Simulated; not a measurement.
# GaP/AlP: short-period superlattices, part 6 of 6

How do the layer thicknesses change the gap of GaP/AlP? The crystals are GaP zinc blende(001) and AlP zinc blende(001), on a common net of side 3.896 Å (+0.0 % and +0.0 % against typed lattice constants near PBE's). Layer spacings come from each crystal relaxed along the normal on that net, and the joins take bond lengths estimated from both crystals. The stacks are then relaxed. The first steps treat the bulk crystals alone.

PBE DFT, plane waves, PAW files (the session's first sound run).

So far, gap on path (eV): step 3 (the bulk crystal and its band edges, crystal GaP zinc blende(001)) 1.57; step 16 (band edges of the superlattice, atomic layers of each crystal 8×8, k-mesh 6×6×2) 1.47; step 19 (band edges of the superlattice, atomic layers of each crystal 10×10, k-mesh …) 1.41; step 22 (band edges of the superlattice, atomic layers of each crystal 12×12, k-mesh …) 1.37; step 25 (band edges of the superlattice, atomic layers of each crystal 16×16, k-mesh …) 1.30.

## Step 26: Minibands and complex bands along the stacking, atomic layers of each crystal 16×16, k-mesh 6×6×2

This step: PBE DFT, plane waves, PAW files; complex bands by layer matching along the plane's normal.

The whole cell is now the period, so open channels are minibands and Im kz is the decay through the stack.

Input file input.yaml:

```yaml
crystal:
  lattice:
    - [3.8961583643, 0.0, 0.0]
    - [0.0, 3.8961583643, 0.0]
    - [0.0, 0.0, 44.0188785042]
  atoms:
    - { symbol: Ga, position: [0.0, 0.0, -0.0001013358] }
    - { symbol: P, position: [0.5, 0.0, 0.0311453604] }
    - { symbol: Ga, position: [0.5, 0.5, 0.0623844264] }
    - { symbol: P, position: [0.0, 0.5, 0.0936275827] }
    - { symbol: Ga, position: [0.0, 0.0, 0.1248714646] }
    - { symbol: P, position: [0.5, 0.0, 0.1561136294] }
    - { symbol: Ga, position: [0.5, 0.5, 0.1873547988] }
    - { symbol: P, position: [0.0, 0.5, 0.2185946424] }
    - { symbol: Ga, position: [0.0, 0.0, 0.2498332993] }
    - { symbol: P, position: [0.5, 0.0, 0.2810714662] }
    - { symbol: Ga, position: [0.5, 0.5, 0.3123081721] }
    - { symbol: P, position: [0.0, 0.5, 0.3435446793] }
    - { symbol: Ga, position: [0.0, 0.0, 0.374777984] }
    - { symbol: P, position: [0.5, 0.0, 0.4060043771] }
    - { symbol: Ga, position: [0.5, 0.5, 0.4372542623] }
    - { symbol: P, position: [0.0, 0.5, 0.4686297011] }
    - { symbol: Al, position: [0.0, 0.0, 0.4997500809] }
    - { symbol: P, position: [0.5, 0.0, 0.5309933726] }
    - { symbol: Al, position: [0.5, 0.5, 0.5622472944] }
    - { symbol: P, position: [0.0, 0.5, 0.5935072024] }
    - { symbol: Al, position: [0.0, 0.0, 0.6247656347] }
    - { symbol: P, position: [0.5, 0.0, 0.6560257588] }
    - { symbol: Al, position: [0.5, 0.5, 0.6872865177] }
    - { symbol: P, position: [0.0, 0.5, 0.718548902] }
    - { symbol: Al, position: [0.0, 0.0, 0.7498122079] }
    - { symbol: P, position: [0.5, 0.0, 0.7810762073] }
    - { symbol: Al, position: [0.5, 0.5, 0.8123415815] }
    - { symbol: P, position: [0.0, 0.5, 0.8436074904] }
    - { symbol: Al, position: [0.0, 0.0, 0.8748765612] }
    - { symbol: P, position: [0.5, 0.0, 0.906144066] }
    - { symbol: Al, position: [0.5, 0.5, 0.9373955587] }
    - { symbol: P, position: [0.0, 0.5, 0.96851858] }
kpoints:
  mp_grid: { grid: [6, 6, 2] }
scf:
  occupations: { method: fixed }
  max_iter: 120
hamiltonian:
  xc: pbe
output:
  eigenvalues: true
  transmission:
    leads: [[0, 0]]
    kpoints: [[0.0, 0.0], [0.5, 0.0]]
    e_range: [-1.5, 2.8]
    de: 0.06
```

The run is started by

```bash
> dft run input.yaml --threads 8 --pin off --max-ram 20480MiB --backend cpu --events-out ev --progress --plain --runs-dir out
```

Numbers of over 12 decimals in the logs are rounded to 6 here.

The program printed:

```text
[...]
Crystal: 32 atoms, lattice volume = 668.209 Å³
Basis set: ecut = 420 eV, 13211 PW (Γ)
Bands: 136, of which v1, the nominal top of the filled ones, is band 104 counted from 1 (103 counted from 0)
Symmetry: 4 space group operations
[...]
k-points: 32 of 72
[...]
k-point 2: bands = [... 100 lower, 5.5232, 5.5345, 5.6028, 5.8018, 7.6937, 7.8313, 7.9722, 8.1047, ... 28 higher]
  k-point 31: bands = [... 100 lower, 3.4176, 3.4177, 3.4231, 3.4273, 7.2709, 7.2902, 7.5725, 7.5944, ... 28 higher]
--- Transmission ---
  basis      : 137 plane waves across, 68 finite elements along
  points     : 2, as listed
[...]
channels       : 0.000000e0 a spin
[...]
slowest decay  : 0.1398 /Å at (0.0000, 0.0000)
[key lines of the parts left out:]
SCF converged after 8 iterations
Free energy (F): -46671.956507 eV
Fermi energy:    5.892757 eV
```

Run time: 2.5 min. Hardware: 8 threads of Arm Neoverse N1, shared host; peak memory 4.5 GiB.

At the listed wavevectors the last open channel is at -0.24 eV and the next at +1.80 eV on the grid, wider than the gap, since narrow bands can fall between grid energies. At +0.66 eV, the grid energy nearest the filling level (the middle of the gap on the SCF mesh), the slowest state at the listed wavevectors decays with κ = 0.140 Å⁻¹, its amplitude falling by e over 7.2 Å.

## Step 27: Relaxing the interfaces, stack GaP 20 / AlP 20, atomic layers of each crystal 20×20

This step: PBE DFT, plane waves, PAW files.

System of this step: GaP (20) / AlP (20). The cell holds 40 atoms: 10 Ga, 20 P and 10 Al. Its edges and angles: a = 3.896 Å, b = 3.896 Å, c = 55.024 Å, α = 90.0°, β = 90.0°, γ = 90.0°. Regions: 0: GaP, 20 atoms (10 Ga and 10 P); 1: AlP, 20 atoms (10 Al and 10 P). The structure's axis is c.

The stack is relaxed at a fixed cell, since the spacings at the joins were only estimated. The total length stays as laid.

Input file input.yaml:

```yaml
crystal:
  lattice:
    - [3.8961583643, 0.0, 0.0]
    - [0.0, 3.8961583643, 0.0]
    - [0.0, 0.0, 55.0236072165]
  atoms:
    - { symbol: Ga, position: [0.0, 0.0, 0.0] }
    - { symbol: P, position: [0.5, 0.0, 0.0249915369] }
    - { symbol: Ga, position: [0.5, 0.5, 0.0499830738] }
    - { symbol: P, position: [0.0, 0.5, 0.0749746108] }
    - { symbol: Ga, position: [0.0, 0.0, 0.0999661477] }
    - { symbol: P, position: [0.5, 0.0, 0.1249576846] }
    - { symbol: Ga, position: [0.5, 0.5, 0.1499492215] }
    - { symbol: P, position: [0.0, 0.5, 0.1749407584] }
    - { symbol: Ga, position: [0.0, 0.0, 0.1999322954] }
    - { symbol: P, position: [0.5, 0.0, 0.2249238323] }
    - { symbol: Ga, position: [0.5, 0.5, 0.2499153692] }
    - { symbol: P, position: [0.0, 0.5, 0.2749069061] }
    - { symbol: Ga, position: [0.0, 0.0, 0.299898443] }
    - { symbol: P, position: [0.5, 0.0, 0.3248899799] }
    - { symbol: Ga, position: [0.5, 0.5, 0.3498815169] }
    - { symbol: P, position: [0.0, 0.5, 0.3748730538] }
    - { symbol: Ga, position: [0.0, 0.0, 0.3998645907] }
    - { symbol: P, position: [0.5, 0.0, 0.4248561276] }
    - { symbol: Ga, position: [0.5, 0.5, 0.4498476645] }
    - { symbol: P, position: [0.0, 0.5, 0.4748392015] }
    - { symbol: Al, position: [0.0, 0.0, 0.4996813484] }
    - { symbol: P, position: [0.5, 0.0, 0.5246898445] }
    - { symbol: Al, position: [0.5, 0.5, 0.5496983406] }
    - { symbol: P, position: [0.0, 0.5, 0.5747068367] }
    - { symbol: Al, position: [0.0, 0.0, 0.5997153328] }
    - { symbol: P, position: [0.5, 0.0, 0.6247238289] }
    - { symbol: Al, position: [0.5, 0.5, 0.649732325] }
    - { symbol: P, position: [0.0, 0.5, 0.6747408211] }
    - { symbol: Al, position: [0.0, 0.0, 0.6997493172] }
    - { symbol: P, position: [0.5, 0.0, 0.7247578133] }
    - { symbol: Al, position: [0.5, 0.5, 0.7497663095] }
    - { symbol: P, position: [0.0, 0.5, 0.7747748056] }
    - { symbol: Al, position: [0.0, 0.0, 0.7997833017] }
    - { symbol: P, position: [0.5, 0.0, 0.8247917978] }
    - { symbol: Al, position: [0.5, 0.5, 0.8498002939] }
    - { symbol: P, position: [0.0, 0.5, 0.87480879] }
    - { symbol: Al, position: [0.0, 0.0, 0.8998172861] }
    - { symbol: P, position: [0.5, 0.0, 0.9248257822] }
    - { symbol: Al, position: [0.5, 0.5, 0.9498342783] }
    - { symbol: P, position: [0.0, 0.5, 0.9748427744] }
kpoints:
  mp_grid: { grid: [6, 6, 2] }
scf:
  occupations: { method: fixed }
  max_iter: 120
hamiltonian:
  xc: pbe
output:
  eigenvalues: false
  forces: true
relax:
  f_tol: 0.02
  max_steps: 40
```

The program printed:

```text
[...]
Crystal: 40 atoms, lattice volume = 835.261 Å³
Basis set: ecut = 420 eV, 16447 PW (Γ), exchange–correlation on 54×54×750 points (8 copies of the dense FFT grid, shifted against one another)
Bands: 170, of which v1, the nominal top of the filled ones, is band 130 counted from 1 (129 counted from 0)
Symmetry: 4 space group operations
[...]
k-points: 32 of 72
[...]
- { symbol: Al, position: [0.5, 0.5, 0.749822] }
[...]
- { symbol: Al, position: [0.0, 0.0, 0.799845] }
    - { symbol: P, position: [0.5, 0.0, 0.824858] }
    - { symbol: Al, position: [0.5, 0.5, 0.849871] }
    - { symbol: P, position: [0.0, 0.5, 0.874885] }
    - { symbol: Al, position: [0.0, 0.0, 0.899901] }
    - { symbol: P, position: [0.5, 0.0, 0.924915] }
    - { symbol: Al, position: [0.5, 0.5, 0.949917] }
    - { symbol: P, position: [0.0, 0.5, 0.974816] }
[...]
[key lines of the parts left out:]
SCF converged after 6 iterations
Free energy (F): -58339.948722 eV
Fermi energy:    5.917626 eV
```

Run time: 3.6 min. Hardware: 8 threads; peak memory 5.9 GiB; 28 min of CPU time.

The largest force component on a free atom ends at 0.0037 eV/Å.

## Step 28: Band edges of the superlattice, atomic layers of each crystal 20×20, k-mesh 6×6×2

Another period, with its own band edges.

Input file input.yaml:

```yaml
crystal:
  lattice:
    - [3.8961583643, 0.0, 0.0]
    - [0.0, 3.8961583643, 0.0]
    - [0.0, 0.0, 55.0236072165]
  atoms:
    - { symbol: Ga, position: [0.0, 0.0, -7.87202e-05] }
    - { symbol: P, position: [0.5, 0.0, 0.0249193804] }
    - { symbol: Ga, position: [0.5, 0.5, 0.0499116609] }
    - { symbol: P, position: [0.0, 0.5, 0.0749071] }
    - { symbol: Ga, position: [0.0, 0.0, 0.099903345] }
    - { symbol: P, position: [0.5, 0.0, 0.1248981139] }
    - { symbol: Ga, position: [0.5, 0.5, 0.1498923341] }
    - { symbol: P, position: [0.0, 0.5, 0.1748853475] }
    - { symbol: Ga, position: [0.0, 0.0, 0.1998776816] }
    - { symbol: P, position: [0.5, 0.0, 0.2248692483] }
    - { symbol: Ga, position: [0.5, 0.5, 0.2498600307] }
    - { symbol: P, position: [0.0, 0.5, 0.274850308] }
    - { symbol: Ga, position: [0.0, 0.0, 0.2998396772] }
    - { symbol: P, position: [0.5, 0.0, 0.3248289218] }
    - { symbol: Ga, position: [0.5, 0.5, 0.3498169894] }
    - { symbol: P, position: [0.0, 0.5, 0.374805079] }
    - { symbol: Ga, position: [0.0, 0.0, 0.3997905327] }
    - { symbol: P, position: [0.5, 0.0, 0.4247706161] }
    - { symbol: Ga, position: [0.5, 0.5, 0.4497692794] }
    - { symbol: P, position: [0.0, 0.5, 0.4748685338] }
    - { symbol: Al, position: [0.0, 0.0, 0.4997635278] }
    - { symbol: P, position: [0.5, 0.0, 0.52475684] }
    - { symbol: Al, position: [0.5, 0.5, 0.5497587843] }
    - { symbol: P, position: [0.0, 0.5, 0.5747653094] }
    - { symbol: Al, position: [0.0, 0.0, 0.5997708457] }
    - { symbol: P, position: [0.5, 0.0, 0.6247775625] }
    - { symbol: Al, position: [0.5, 0.5, 0.6497847508] }
    - { symbol: P, position: [0.0, 0.5, 0.6747932323] }
    - { symbol: Al, position: [0.0, 0.0, 0.6998020853] }
    - { symbol: P, position: [0.5, 0.0, 0.7248118354] }
    - { symbol: Al, position: [0.5, 0.5, 0.7498222211] }
    - { symbol: P, position: [0.0, 0.5, 0.7748332764] }
    - { symbol: Al, position: [0.0, 0.0, 0.7998452214] }
    - { symbol: P, position: [0.5, 0.0, 0.8248575122] }
    - { symbol: Al, position: [0.5, 0.5, 0.8498708014] }
    - { symbol: P, position: [0.0, 0.5, 0.8748845345] }
    - { symbol: Al, position: [0.0, 0.0, 0.8999005224] }
    - { symbol: P, position: [0.5, 0.0, 0.9249153598] }
    - { symbol: Al, position: [0.5, 0.5, 0.9499172532] }
    - { symbol: P, position: [0.0, 0.5, 0.9748163067] }
kpoints:
  mp_grid: { grid: [6, 6, 2] }
  band_path: { path: [VBM, CBM], npoints: 24 }
scf:
  occupations: { method: fixed }
  max_iter: 120
hamiltonian:
  xc: pbe
output:
  eigenvalues: true
  write_potential: true
  write_density: true
  volumetric_format: npy
```

The program printed:

```text
[...]
Crystal: 40 atoms, lattice volume = 835.261 Å³
Basis set: ecut = 420 eV, 16447 PW (Γ)
Bands: 170, of which v1, the nominal top of the filled ones, is band 130 counted from 1 (129 counted from 0)
Symmetry: 4 space group operations
[...]
k-points: 32 of 72
[...]
--- Band table (eV; the first three rows and the last of 32) ---
  k-point 0: bands = [... 126 lower, 5.7357, 5.8536, 5.9176, 5.9176, 7.1756, 7.2893, 7.4569, 7.6358, ... 36 higher]
  k-point 1: bands = [... 126 lower, 5.7379, 5.8420, 5.9173, 5.9174, 7.1758, 7.2881, 7.4599, 7.6309, ... 36 higher]
  k-point 2: bands = [... 126 lower, 5.5528, 5.5657, 5.6728, 5.8227, 7.6800, 7.7817, 7.9236, 8.0158, ... 36 higher]
  k-point 31: bands = [... 126 lower, 3.4320, 3.4320, 3.4355, 3.4383, 7.2362, 7.2488, 7.4860, 7.5120, ... 36 higher]
[key lines of the parts left out:]
SCF converged after 8 iterations
Free energy (F): -58339.948815 eV
Fermi energy:    5.917583 eV
```

Wall time 30 min (8 threads); peak memory 9.1 GiB; 4 h of CPU time.

The searched edges give 1.26 eV, as on the mesh.

For the gap on path, step 7 gave 1.63 eV; this run, with 40 atoms and atomic layers of each crystal 20×20, gives 1.26 eV.

## Step 29: Minibands and complex bands along the stacking, atomic layers of each crystal 20×20, k-mesh 6×6×2

This step: PBE DFT, plane waves, PAW files; complex bands by layer matching along the plane's normal.

The whole cell is now the period, so open channels are minibands and Im kz is the decay through the stack.

Edit input.yaml of step 28 so:

```diff
@@ -48,3 +48,2 @@
   mp_grid: { grid: [6, 6, 2] }
-  band_path: { path: [VBM, CBM], npoints: 24 }
 scf:
@@ -56,4 +55,6 @@
   eigenvalues: true
-  write_potential: true
-  write_density: true
-  volumetric_format: npy
+  transmission:
+    leads: [[0, 0]]
+    kpoints: [[0.0, 0.0], [0.5, 0.0]]
+    e_range: [-1.5, 2.76]
+    de: 0.06
```

The program printed:

```text
[...]
Crystal: 40 atoms, lattice volume = 835.261 Å³
Basis set: ecut = 420 eV, 16447 PW (Γ)
Bands: 170, of which v1, the nominal top of the filled ones, is band 130 counted from 1 (129 counted from 0)
Symmetry: 4 space group operations
[...]
k-points: 32 of 72
[...]
k-point 2: bands = [... 126 lower, 5.5528, 5.5657, 5.6728, 5.8227, 7.6800, 7.7817, 7.9236, 8.0158, ... 36 higher]
  k-point 31: bands = [... 126 lower, 3.4320, 3.4320, 3.4355, 3.4383, 7.2362, 7.2488, 7.4860, 7.5120, ... 36 higher]
--- Transmission ---
  basis      : 137 plane waves across, 84 finite elements along
  points     : 2, as listed
[...]
channels       : 0.000000e0 a spin
[...]
slowest decay  : 0.1383 /Å at (0.0000, 0.0000)
[key lines of the parts left out:]
SCF converged after 8 iterations
Free energy (F): -58339.948815 eV
Fermi energy:    5.917583 eV
```

Wall time 4.1 min (8 threads); peak memory 6.7 GiB; 31 min of CPU time.

At the listed wavevectors the last open channel is at -0.18 eV and the next at +1.80 eV on the grid, wider than the gap, since narrow bands can fall between grid energies. At +0.60 eV, the grid energy nearest the filling level (the middle of the gap on the SCF mesh), the slowest state at the listed wavevectors decays with κ = 0.138 Å⁻¹, its amplitude falling by e over 7.2 Å.

## Step 30: A repeat with changed settings

This step: PBE DFT, plane waves, PAW files; complex bands by layer matching along the plane's normal; changed: kpoints.mp_grid.grid = [5, 5, 2], scf.convergence.dr2_threshold = 0.0001.

This run repeats an earlier one, its twin (the minibands run), with two settings changed (kpoints.mp_grid.grid, scf.convergence.dr2_threshold; files written aside). It is meant to test whether the SCF mesh is converged and whether the numerical route changes the result or only the time.

Edit input.yaml of step 29 so:

```diff
@@ -47,3 +47,3 @@
 kpoints:
-  mp_grid: { grid: [6, 6, 2] }
+  mp_grid: { grid: [5, 5, 2] }
 scf:
@@ -51,2 +51,3 @@
   max_iter: 120
+  convergence: { dr2_threshold: 0.0001 }
 hamiltonian:
```

The program printed:

```text
[...]
Crystal: 40 atoms, lattice volume = 835.261 Å³
Basis set: ecut = 420 eV, 16447 PW (Γ)
Bands: 170, of which v1, the nominal top of the filled ones, is band 130 counted from 1 (129 counted from 0)
Symmetry: 4 space group operations
[...]
k-points: 18 of 50
[...]
SCF iter   1: F=—  HF=-58339.803928 eV  |F-HF|=—  |Δ(HF+E_count)|=         —  Δρ=1.25e-3  dr2=2.38e-2  ethr=1.77e-3  ⟨swp⟩=6.4  Hψ=11323  notcnv=0  defer=665
[...]
SCF iter   6: F=-58339.794664 eV  HF=-58339.794661 eV  |F-HF|=2.78e-6  |Δ(HF+E_count)|=   1.61e-6  Δρ=1.86e-5  dr2=3.10e-6  ethr=2.89e-8  ⟨swp⟩=16.8  Hψ=17291  notcnv=0
SCF 1 converged in 6 iterations: F = -58339.794664 eV  dr2 = 3.10e-6
[...]
transmission: 84 of 168 steps passed
transmission: 168 of 168 steps passed
SCF converged after 6 iterations
Free energy (F): -58339.794664 eV
[...]
Internal energy: -58339.794664 eV  (E = F + TS)
E sigma→0 (E₀):  -58339.794664 eV
Fermi energy:    5.923223 eV
[...]
--- Band table (eV; the first three rows and the last of 18) ---
  k-point 0: bands = [... 126 lower, 5.7406, 5.8575, 5.9232, 5.9232, 7.1751, 7.2893, 7.4574, 7.6382, ... 36 higher]
  k-point 1: bands = [... 126 lower, 5.7427, 5.8460, 5.9230, 5.9230, 7.1753, 7.2882, 7.4603, 7.6334, ... 36 higher]
  k-point 2: bands = [... 126 lower, 5.4563, 5.4711, 5.6444, 5.7816, 7.7983, 7.8950, 8.0243, 8.1139, ... 36 higher]
  k-point 17: bands = [... 126 lower, 3.6849, 3.6888, 3.7297, 3.7341, 7.4633, 7.6300, 7.7593, 7.7707, ... 36 higher]
--- Transmission ---
  basis      : 137 plane waves across, 84 finite elements along
  points     : 2, as listed
[...]
channels       : 0.000000e0 a spin
[...]
slowest decay  : 0.1384 /Å at (0.0000, 0.0000)
```

Run time: 2.7 min. Hardware: 8 threads; peak memory 5.6 GiB; 19 min of CPU time.

This number moved little. The least decay constant is 0.138 Å⁻¹ against 0.138 Å⁻¹ in the twin: no change within 1 %, at 0.63 times the CPU time.

Side by side:

| quantity | this run | sound run | difference |
| --- | --- | --- | --- |
| free energy (eV) | -58339.79 | -58339.95 | 0.154 |
| Fermi energy (eV) | 5.9232 | 5.9176 | 0.00564 |
| gap on the k-mesh (eV) | 1.2519 | 1.2580 | -0.00613 |
| decay constant at the filling level, zone centre (Å⁻¹) | 0.13843 | 0.13831 | 1.2e-4 |
| decay constant at the filling level, slowest listed point (Å⁻¹) | 0.1384 | 0.1383 | 1.0e-4 |

## Step 31: Summary of results

| Property | Result |
| --- | --- |
| gap, 2+2 layers | 1.63 eV |
| gap, 4+4 layers | 1.62 eV |
| gap, 6+6 layers | 1.54 eV |
| gap, 8+8 layers | 1.47 eV |
| gap, 10+10 layers | 1.41 eV |
| gap, 12+12 layers | 1.37 eV |
| gap, 16+16 layers | 1.30 eV |
| gap, 20+20 layers | 1.26 eV |
| least decay at +0.81 eV, listed points, 2+2 layers | 0.151 Å⁻¹ |
| least decay at +0.81 eV, listed points, 4+4 layers | 0.139 Å⁻¹ |
| least decay at +0.78 eV, listed points, 6+6 layers | 0.141 Å⁻¹ |
| least decay at +0.72 eV, listed points, 8+8 layers | 0.139 Å⁻¹ |
| least decay at +0.72 eV, listed points, 10+10 layers | 0.14 Å⁻¹ |
| least decay at +0.66 eV, listed points, 12+12 layers | 0.138 Å⁻¹ |
| least decay at +0.66 eV, listed points, 16+16 layers | 0.140 Å⁻¹ |
| least decay at +0.60 eV, listed points, 20+20 layers | 0.138 Å⁻¹ |

In words: The gap is smallest for 20+20 layers and largest for 2+2, a spread of 0.37 eV (1.26 to 1.63 eV). Both layers differ between these two. A semilocal functional narrows gaps.

[Logs are printed without paths, hosts, clocks, repeated set-up lines and the standing remarks that a program may print on its own settings, such as how far it seeks lower states.]

[Hosts, paths, dates, database ids (printed as entryN), source tags and the programs' standing remarks are cut or masked in the printed files.]
